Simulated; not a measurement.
# Phonons of Ti-W stack of (111) layers

Question: is the lattice of Ti-W stack of (111) layers stable, and if so, what are its coupling constant and resistivity?

Program: an electronic-structure code. Level of theory: DFT LDA, scalar-relativistic, plane waves, PAW; PAW set soft_1. Results are calculated unless marked as measured.

Most raw output is cut from this account.

### 1. The structure

The cell holds 2 atoms: 1 Ti and 1 W. Its edges and angles: a = 2.815 Å, b = 2.815 Å, c = 13.299 Å, α = 90.0°, β = 90.0°, γ = 120.0°. Vacuum lies along c.

### 2. Relaxing cell and atoms

The structure is brought to rest under this functional.

Contents of input.yaml:

```yaml
crystal:
  lattice:
    - [2.81524, 0.0, 0.0]
    - [-1.40762, 2.43807, 0.0]
    - [0.0, 0.0, 13.29863]
  atoms:
    - { symbol: Ti, position: [0.0, 0.0, 0.41357632] }
    - { symbol: W, position: [0.33333333, 0.66666667, 0.58642368] }
  periodic: [true, true, false]
kpoints:
  mp_grid: { grid: [12, 12, 1] }
hamiltonian:
  xc: lda
  pseudopotentials: { kind: paw, paw: { folder: soft_1 }, xc_functional: pbe }
scf:
  occupations: { method: gaussian, width: 0.1 }
output:
  forces: true
  stress: true
  eigenvalues: true
relax:
  adjacent_minimum: "off"
  f_tol: 0.005
  max_steps: 80
  cell: { stress_2d_tol: 0.02 }
```

On the command line:

```console
dft run input.yaml --threads 4 --pin off --max-ram 12288MiB --backend cpu --events-out ev --progress --plain --runs-dir out
```

It took 27 s on 4 threads of Arm Neoverse N1, shared host; peak memory 0.48 GiB; 1.7 min of CPU time.

The steps of the relaxation:

```
step  energy less that of the first step (eV)  largest force component (eV/Å)  volume (Å³)
   1                                   0.0000                          0.1779       194.91
   2                                  -0.2434                          0.7669       176.36
   3                                  -0.2851                          0.1874       173.99
   4                                  -0.2876                          0.0028       174.25
   5                                  -0.2876                          0.0008       174.08
   6                                  -0.2876                          0.0001       174.12
  7*                                  -0.2868                          0.0003       174.12
```

Relaxation steps marked * repeat the geometry before them on a plane-wave basis chosen anew for their cell, so energy and pressure can jump there.

The run keeps the 6 symmetry operations that it works with, so distortions that break them were not tested.

```
cell as run  before  after  change
      a (Å)   2.815  2.661  -5.5 %
      b (Å)   2.815  2.661  -5.5 %
```

The atoms that moved most (Å, along periodic axes as changes of fractional coordinates times the final cell, across vacuum about the mean position):

```
atom     dx     dy      dz  length
 Ti1  0.000  0.000  -0.049   0.049
  W2  0.000  0.000   0.049   0.049
```

The relaxed structure:

```cif
data_structure
_symmetry_space_group_name_H-M 'P 1'
_symmetry_Int_Tables_number 1
_cell_length_a 2.6608
_cell_length_b 2.6608
_cell_length_c 28.3973
_cell_angle_alpha 90.000
_cell_angle_beta 90.000
_cell_angle_gamma 120.000
_cell_volume 174.12
loop_
_atom_site_label
_atom_site_type_symbol
_atom_site_fract_x
_atom_site_fract_y
_atom_site_fract_z
_atom_site_occupancy
Ti1 Ti 0.00000 0.00000 0.19197 1
W2 W 0.33333 0.66667 0.27633 1
```

This step gave:

```
metallic on mesh  : yes
gap on the k-mesh : 0 eV
```

The relaxation ends with a largest force component of 3.0e-4 eV/Å.

### 3. Tight relaxation

Residual forces and stress shift phonon frequencies, so the cell is relaxed again, with tight thresholds and the mesh and smearing of this input.

input.yaml, the sections that differ from step 2:

```yaml
crystal:
  lattice:
    - [2.6608343619, 0.0, 0.0]
    - [-1.330417181, 2.3043501527, 0.0]
    - [0.0, 0.0, 28.3972661742]
  atoms:
    - { symbol: Ti, position: [0.0, 0.0, 0.1919723721] }
    - { symbol: W, position: [0.3333333333, 0.6666666667, 0.2763343275] }
  periodic: [true, true, false]
scf:
  occupations: { method: methfessel_paxton, width: 0.2 }
relax:
  adjacent_minimum: "off"
  f_tol: 0.001
  max_steps: 60
  cell: { stress_2d_tol: 0.002 }
# kpoints, hamiltonian, output: as in step 2
```

Run time: 20 s. Hardware: 4 threads; peak memory 0.44 GiB.

Little changed from the start: no atom moved by 0.005 Å and no cell edge by 0.1 %.

### 4. Phonons: q 2×2×1, k 8×8×1

Couplings are defined for a stable lattice alone, so phonons come first.

input.yaml, the sections that differ from step 3:

```yaml
crystal:
  lattice:
    - [2.6606225648, 0.0, 0.0]
    - [-1.3303112824, 2.304166731, 0.0]
    - [0.0, 0.0, 28.3972661742]
  atoms:
    - { symbol: Ti, position: [0.0, 0.0, 0.1919791604] }
    - { symbol: W, position: [0.3333333333, 0.6666666667, 0.2763275392] }
  periodic: [true, true, false]
kpoints:
  mp_grid: { grid: [8, 8, 1] }
output:
  eigenvalues: true
phonons:
  method: dfpt
  qmesh: [2, 2, 1]
  temperatures: { t_max: 1000, t_step: 50 }
  qpath:
    path:
      - [0.0, 0.0, 0.0]
      - [0.5, 0.0, 0.0]
      - [0.33333333, 0.33333333, 0.0]
      - [0.0, 0.0, 0.0]
    npoints: 10
# hamiltonian, scf: as in step 3
# relax: removed
```

Run time: 39 s. Hardware: 4 threads; peak memory 0.62 GiB; 2.4 min of CPU time.

Numbers from this step:

| Item | Value |
| --- | --- |
| share of imaginary modes in the plain interpolation between solved wavevectors | 0.4512 |
| highest frequency, solved or plainly interpolated | 231.4 cm⁻¹ |

Solved on the 2×2×1 mesh alone; all other wavevectors are interpolated. The phonon branches at the labelled points (cm⁻¹):

```
  point  branch 1  branch 2  branch 3  branch 4  branch 5  branch 6
      Γ         0         0         0        19        19       231
halfway      -116       -91        25        80       154       201
      M      -161      -128       -63       111       158       231
halfway      -160      -138       -69       143       155       221
      K      -155      -152       -76       148       188       197
halfway      -126      -104       -16       104       160       197
      Γ         0         0         0        19        19       231
```

Lowest modes at the softest wavevector of the mesh. The modes at q = (0.000, 0.500, 0.000) (shares of kinetic energy by element, %) (negative means imaginary):

```
mode  frequency (cm⁻¹)  Ti %  W %
   1            -160.7    97    3
   2            -127.7    99    1
   3             -63.2    82   18
   4             111.0     1   99
   5             158.1    15   85
   6             230.6     6   94
```

Displacements in mode 1 (-160.7 cm⁻¹), the largest set to 1, in the home cell:
```
Ti1  0.00  1.00 -0.10
W2   0.00  0.02  0.09
```

Displacements in mode 5 (158.1 cm⁻¹), the largest set to 1, in the home cell:
```
Ti1  0.00  0.27 -0.80
W2   0.00 -0.14 -1.00
```

Among the solved wavevectors the lowest mode, translations apart, is -161 cm⁻¹, imaginary.

### 5. Phonons: q 3×3×1, k 9×9×1

An imaginary mode on so few k-points may come from the sampling, so the phonons are repeated with another q and k mesh.

Changes to input.yaml since step 4:

```diff
@@ -10,3 +10,3 @@
 kpoints:
-  mp_grid: { grid: [8, 8, 1] }
+  mp_grid: { grid: [9, 9, 1] }
 hamiltonian:
@@ -20,3 +20,3 @@
   method: dfpt
-  qmesh: [2, 2, 1]
+  qmesh: [3, 3, 1]
   temperatures: { t_max: 1000, t_step: 50 }
```

The job ended after 87 s (4 threads; peak memory 0.76 GiB).

This step gave:

```yaml
share_of_imaginary_modes_in_the_plain_interpolation_between_solved_wavevectors: 0.0998
highest_frequency_solved_or_plainly_interpolated: 235.4 cm⁻¹
```

Solved on the 3×3×1 mesh alone; all other wavevectors are interpolated. The phonon branches at the labelled points (cm⁻¹):

```
  point  branch 1  branch 2  branch 3  branch 4  branch 5  branch 6
      Γ       -36       -36         0         0         0       233
halfway        27        40        81       124       165       235
      M       -41        42        54       151       215       229
halfway       -52        33       102       133       189       214
      K       -42       -14        99       156       167       179
halfway        22        71        86       121       173       232
      Γ       -36       -36         0         0         0       233
```

Lowest modes at the softest wavevector of the mesh. Modes at q = (0.333, 0.333, 0.000), with each element's share of the kinetic energy (negative means imaginary):

```
mode  frequency (cm⁻¹)  Ti %  W %
   1             -42.4    26   74
   2             -13.7    99    1
   3              99.3    85   15
   4             155.9    74   26
   5             166.7     1   99
   6             178.7    15   85
```

Displacements in mode 1 (-42.4 cm⁻¹), the largest set to 1, in the home cell (x, y, z of the real part, then of the imaginary part):
```
Ti1  0.00 -0.82  0.00  0.82  0.00  0.00
W2   0.00  0.00 -1.00  0.00  0.00  0.00
```

Displacements in mode 4 (155.9 cm⁻¹), the largest set to 1, in the home cell (x, y, z of the real part, then of the imaginary part):
```
Ti1  0.00 -1.00  0.00  1.00  0.00  0.00
W2   0.00  0.00  0.43  0.00  0.00  0.00
```

The modes has structure finer than the step of the table below, so its rows give means over 10 cm⁻¹, whole bins alone (the curve runs from -64.2 to 252 cm⁻¹). Peaks (cm⁻¹: height): Ti -52.2: 0.0131, 49.3: 0.0135, 79.2: 0.0276, 101.1: 0.0127, 121.0: 0.0189, 234.5: 0.0462; W 23.4: 0.0293, 43.4: 0.0257, 59.3: 0.0209, 73.2: 0.0178, 91.1: 0.0156, 198.6: 0.0163, 226.5: 0.0177.

Phonopy on the run's constants, 21x21x1 mesh, Gaussian sigma 2.3 cm⁻¹. Table of modes by wavenumber; means over each step; values in 1/cm⁻¹/cell:

```
wavenumber (cm⁻¹)       Ti        W
              -50   0.0119  0.00495
              -40  0.00881  0.00351
              -30  0.00798  0.00443
              -20  0.00411  0.00599
              -10  0.00266  0.00319
                0   9.3e-4  0.00243
               10  0.00335  0.00726
               20  0.00688   0.0185
               30  0.00811   0.0164
               40   0.0103   0.0205
               50   0.0115   0.0183
               60   0.0111   0.0168
               70   0.0140   0.0127
               80   0.0243  0.00976
               90  0.00863   0.0128
              100  0.00978  0.00910
              110  0.00696  0.00752
              120   0.0146  0.00967
              130   0.0163   0.0102
              140   0.0146   0.0107
              150  0.00785  0.00633
              160  0.00337  0.00544
              170  0.00421  0.00491
              180  0.00515  0.00679
              190  0.00774   0.0135
              200  0.00846   0.0144
              210   0.0126   0.0140
              220   0.0122   0.0131
              230   0.0288   0.0134
              240   0.0109  0.00268
```

No LO-TO term; unit eigenvectors of the mass-weighted matrix. The modes at Γ (shares of kinetic energy by element, %) (negative means imaginary):

```
mode  frequency (cm⁻¹)  symmetry  Ti %  W %
   1             -36.1         E    79   21
   2             -36.1         E    79   21
   3               0.0   unnamed    21   79
   4               0.0   unnamed    21   79
   5               0.0   unnamed    21   79
   6             232.8        A1    79   21
```

Displacements in mode 2 (-36.1 cm⁻¹), the largest set to 1:
```
Ti1  1.00 -0.09  0.00
W2  -0.26  0.02  0.00
```

Displacements in mode 6 (232.8 cm⁻¹), the largest set to 1:
```
Ti1  0.00  0.00  1.00
W2   0.00  0.00 -0.26
```

Among the solved wavevectors the lowest mode, translations apart, is -42.4 cm⁻¹, imaginary.

### 6. Phonons by linear response: Fermi–Dirac smearing of 0.3 eV

The phonons are repeated on the same meshes with a wide Fermi–Dirac smearing, to see whether the soft mode comes from sharp features of the Fermi surface.

Changes to input.yaml since step 5:

```diff
@@ -15,3 +15,3 @@
 scf:
-  occupations: { method: methfessel_paxton, width: 0.2 }
+  occupations: { method: fermi_dirac, width: 0.3 }
 output:
```

The job ended after 93 s (4 threads; peak memory 0.76 GiB; 5.9 min of CPU time).

This step gave:

```yaml
share_of_imaginary_modes_in_the_plain_interpolation_between_solved_wavevectors: 0.0098
highest_frequency_solved_or_plainly_interpolated: 264.3 cm⁻¹
```

Solved on the 3×3×1 mesh alone; all other wavevectors are interpolated. Phonon branches along the path, in cm⁻¹:

```
  point  branch 1  branch 2  branch 3  branch 4  branch 5  branch 6
      Γ       -31       -31         0         0         0       219
halfway        32        38        83       137       167       230
      M        54        55       119       159       227       264
halfway        52       102       143       165       215       252
      K        58       114       168       188       215       223
halfway        32        70       109       142       177       232
      Γ       -31       -31         0         0         0       219
```

Among the solved wavevectors the lowest mode, translations apart, is -31.4 cm⁻¹, imaginary.

Between step 5 and this run (occupations Fermi-Dirac and smearing width 0.3 eV) the value for the highest frequency, solved or plainly interpolated moves from 235 cm⁻¹ to 264 cm⁻¹ (+12 %).

### 7. Outcome

```yaml
phonon_run_of_the_rows_without_a_label_of_their_own: LDA, q 3×3×1, k 9×9×1
softest_mode_on_the_q_mesh: -42.4 cm⁻¹ at q = (0.333, 0.333, 0)
highest_frequency_solved_or_plainly_interpolated: 235 cm⁻¹
```

**Reading.** The lattice is dynamically unstable at this level: a mode at q = (0.333, 0.333, 0) is imaginary, 42.4i cm⁻¹, so no harmonic coupling constant or resistivity is defined for this structure. These meshes are coarse, and single modes of a metal can move by tens of cm⁻¹ with the k mesh. The coarser mesh found an imaginary mode at another wavevector, which this mesh lacks. Spin–orbit coupling, left out here, matters for W. The phonon runs are not spin-polarised. The PAW files were made for PBE; under other functionals the run regenerates their frozen core. The structure was built by hand as an ordered model, and its stability against other phases was not tested.

[Logs are printed without paths, hosts, clocks, repeated set-up lines and the standing remarks that a program may print on its own settings, such as how far it seeks lower states.]

[Hosts, paths, dates, database ids (printed as entryN), source tags and the programs' standing remarks are cut or masked in the printed files.]
